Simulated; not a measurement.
# InTe monolayer: modes against uniaxial strain along a, the zigzag direction, with the width clamped, part 2 of 2

Aim: how do the optical modes of InTe monolayer shift and split under this strain?

DFT PBE, scalar-relativistic, plane waves, PAW; PAW set soft_1.

So far, highest optical mode at the zone centre (no LO-TO term) (cm⁻¹): step 4 (zone-centre response at rest) 194; step 6 (strain 5 %) 187.

### Step 7. Relaxation of a member: uniaxial strain of -3 % along a, the zigzag direction, with the width clamped (continued)

Step by step:

| step | energy less that of the first step (eV) | largest force component (eV/Å) |
| --- | --- | --- |
| 1 | 0.0000 | 0.0697 |
| 2 | 0.0001 | 0.0893 |
| 3 | -0.0011 | 0.0049 |
| 4 | -0.0011 | 0.0001 |

Relaxation step 2 was tried and not accepted.

The run keeps the 4 symmetry operations that it works with, so distortions that break them were not tested.

The atoms that moved most (Å):

| atom | dx | dy | dz | length |
| --- | --- | --- | --- | --- |
| Te4 | 0.000 | -0.005 | -0.011 | 0.012 |
| Te3 | 0.000 | -0.005 | 0.011 | 0.012 |

The relaxed structure:

```xyz
4
Lattice="4.2517 0.0000 0.0000 -2.1259 3.7960 0.0000 0.0000 0.0000 34.5000" Properties=species:S:1:pos:R:3
In    0.0000    2.5445   12.4089
In    0.0000    2.5445    9.5911
Te    2.1259    1.2515   13.8268
Te    2.1259    1.2515    8.1732
```

This step gave:

| Quantity | Value |
| --- | --- |
| gap on the k-mesh | 1.605 eV |
| area per atom | 4.035 Å² |

The largest force component left is 0.13 meV/Å.

### Step 8. Modes of this member: uniaxial strain of -3 % along a, the zigzag direction, with the width clamped

The zone-centre modes follow for uniaxial strain of -3 % along a, the zigzag direction, with the width clamped.

File input.yaml:

```yaml
crystal:
  lattice:
    - [4.2517421618, 0.0, 0.0]
    - [-2.1258710809, 3.7959966211, 0.0]
    - [0.0, 0.0, 34.500008]
  atoms:
    - { symbol: In, position: [0.3351515521, 0.6703031042, 0.3596779491] }
    - { symbol: In, position: [0.3351515521, 0.6703031042, 0.2780030624] }
    - { symbol: Te, position: [0.6648484479, 0.3296968958, 0.4007769543] }
    - { symbol: Te, position: [0.6648484479, 0.3296968958, 0.2369040572] }
  periodic: [true, true, false]
kpoints:
  mp_grid: { grid: [9, 9, 1] }
hamiltonian:
  xc: pbe
  pseudopotentials: { kind: paw, paw: { folder: soft_1 } }
scf:
  occupations: { method: fixed }
output:
  eigenvalues: true
phonons:
  method: dfpt
```

The run is started by

```bash
> dft run input.yaml --threads 4 --pin off --max-ram 16384MiB --backend cpu --events-out ev --progress --plain --runs-dir out
```

Run time: 2 min. Hardware: 4 threads of Intel Xeon Platinum 8488C (Sapphire Rapids), shared host; peak memory 2.2 GiB.

Numbers from this step:

```
sum-rule residual before enforcement                    : 8.17e-5 eV/Å²
highest optical mode at the zone centre (no LO-TO term) : 198.2 cm⁻¹
lowest optical zone-centre mode                         : 30.91 cm⁻¹
```

Without the LO-TO term. Patterns of degenerate modes are one choice out of their space. Modes at Γ, with each element's share of the kinetic energy:

| mode | frequency (cm⁻¹) | symmetry | In % | Te % |
| --- | --- | --- | --- | --- |
| 1 | 0.0 | acoustic | 47 | 53 |
| 2 | 0.0 | acoustic | 47 | 53 |
| 3 | 0.0 | acoustic | 47 | 53 |
| 4 | 30.9 | A2 | 48 | 52 |
| 5 | 31.6 | B1 | 49 | 51 |
| 6 | 80.9 | A1 | 16 | 84 |
| 7 | 132.5 | B1 | 51 | 49 |
| 8 | 133.5 | A2 | 52 | 48 |
| 9 | 137.1 | A1 | 53 | 47 |
| 10 | 137.5 | B2 | 53 | 47 |
| 11 | 157.7 | B1 | 53 | 47 |
| 12 | 198.2 | A1 | 84 | 16 |

The lowest optical mode is real, 30.9 cm⁻¹, and the highest lies at 198.2 cm⁻¹.

For the highest optical mode at the zone centre (no LO-TO term), step 4 gave 194 cm⁻¹; this run, with strain -3 %, gives 198 cm⁻¹ (+2 %).

### Step 9. The series together

The members are set side by side, also those not shown above.

Energies are extrapolated to zero smearing, and E0 is that at rest; the cell is clamped and the atoms are relaxed. State of the crystal along the series:

| strain (%) | E - E0 (meV/atom) | gap on mesh (eV) |
| --- | --- | --- |
| -3 | 5.117 | 1.605 |
| -2 | 2.227 | 1.519 |
| -1 | 0.545 | 1.432 |
| 0 | 0 | 1.345 |
| 1 | 0.5274 | 1.255 |
| 2 | 2.06 | 1.167 |
| 3 | 4.543 | 1.08 |
| 4 | 7.914 | 0.9956 |
| 5 | 12.12 | 0.9137 |

Optical modes are counted from below at rest and tracked from member to member by their patterns, and modes that stay within 0.3 cm⁻¹ of each other stand once; labels, where given, are those at rest, then, where named, those of the strained cell; the cell is clamped and the atoms are relaxed. Optical modes along the series:

| strain (%) | optical mode 1 E'' single part (cm⁻¹) | optical mode 2 E'' to A2 single part (cm⁻¹) | optical mode 3 A1' to A1 (cm⁻¹) | optical mode 4 E'' to A2 single part (cm⁻¹) | optical mode 5 E'' single part (cm⁻¹) | optical mode 6 E' single part (cm⁻¹) | optical mode 7 E' to A1 single part (cm⁻¹) | optical mode 8 A2'' (cm⁻¹) | optical mode 9 A1' to A1 (cm⁻¹) |
| --- | --- | --- | --- | --- | --- | --- | --- | --- | --- |
| -3 | 31.56 | 30.91 | 80.89 | 133.5 | 132.5 | 137.5 | 137.1 | 157.7 | 198.2 |
| -2 | 31.47 | 31.03 | 80.44 | 132.6 | 131.8 | 136.8 | 136.3 | 156 | 196.8 |
| -1 | 31.36 | 31.14 | 79.97 | 131.6 | 131.1 | 135.9 | 135.6 | 154.4 | 195.4 |
| 0 | 31.24 | 31.24 | 79.46 | 130.5 | 130.5 | 134.9 | 134.9 | 152.7 | 194 |
| 1 | 31.1 | 31.33 | 78.94 | 129.2 | 129.8 | 133.7 | 134.2 | 151 | 192.6 |
| 2 | 30.95 | 31.41 | 78.38 | 127.7 | 129.1 | 132.4 | 133.5 | 149.3 | 191.2 |
| 3 | 30.78 | 31.47 | 77.79 | 126.1 | 128.4 | 131.1 | 132.8 | 147.6 | 189.7 |
| 4 | 30.59 | 31.53 | 77.16 | 124.4 | 127.7 | 129.5 | 132.2 | 145.9 | 188.2 |
| 5 | 30.38 | 31.57 | 76.51 | 122.6 | 127 | 127.9 | 131.5 | 144.2 | 186.7 |

Value and slope at zero strain of a cubic (a lower polynomial where under five rows exist) through the rows within 2 % of rest. Slopes at rest:

| mode | frequency (cm⁻¹) | shift per percent of strain (cm⁻¹) |
| --- | --- | --- |
| optical mode 1 E'' single part | 31.2 | -0.13 |
| optical mode 2 E'' to A2 single part | 31.2 | 0.1 |
| optical mode 3 A1' to A1 | 79.5 | -0.51 |
| optical mode 4 E'' to A2 single part | 130.5 | -1.24 |
| optical mode 5 E'' single part | 130.5 | -0.67 |
| optical mode 6 E' single part | 134.9 | -1.08 |
| optical mode 7 E' to A1 single part | 134.9 | -0.71 |
| optical mode 8 A2'' | 152.7 | -1.69 |
| optical mode 9 A1' to A1 | 194 | -1.4 |

### Step 10. Outcome

```
members                                                          : 9
highest optical mode at the zone centre (no LO-TO term), at rest : 194.0 cm⁻¹
optical mode 6 E' single part, shift per percent                 : -1.08 cm⁻¹
optical mode 7 E' to A1 single part, shift per percent           : -0.71 cm⁻¹
optical mode 8 A2'', shift per percent                           : -1.69 cm⁻¹
optical mode 9 A1' to A1, shift per percent                      : -1.40 cm⁻¹
```

The strain lowers the symmetry: the level at 134.9 cm⁻¹ splits, into 127.9 and 131.5 cm⁻¹ at +5 %. The fastest shift in the table of slopes is -1.7 cm⁻¹ for each percent (optical mode 8 A2''). The width is clamped, so the contraction across the strain that a free sheet shows is left out. These are harmonic frequencies at zero temperature: anharmonic shifts, linewidths and thermal expansion are left out. Spin-orbit coupling is left out, which can matter for the heavy elements here. The starting cell was built on a prototype and not taken from a measurement. Only the zone centre was solved, so an instability at another wavevector cannot show here. In a sheet the LO-TO splitting vanishes at the zone centre, so no such term is missing here.

[Logs are printed without paths, hosts, clocks, repeated set-up lines and the standing remarks that a program may print on its own settings, such as how far it seeks lower states.]

[Hosts, paths, dates, database ids (printed as entryN), source tags and the programs' standing remarks are cut or masked in the printed files.]
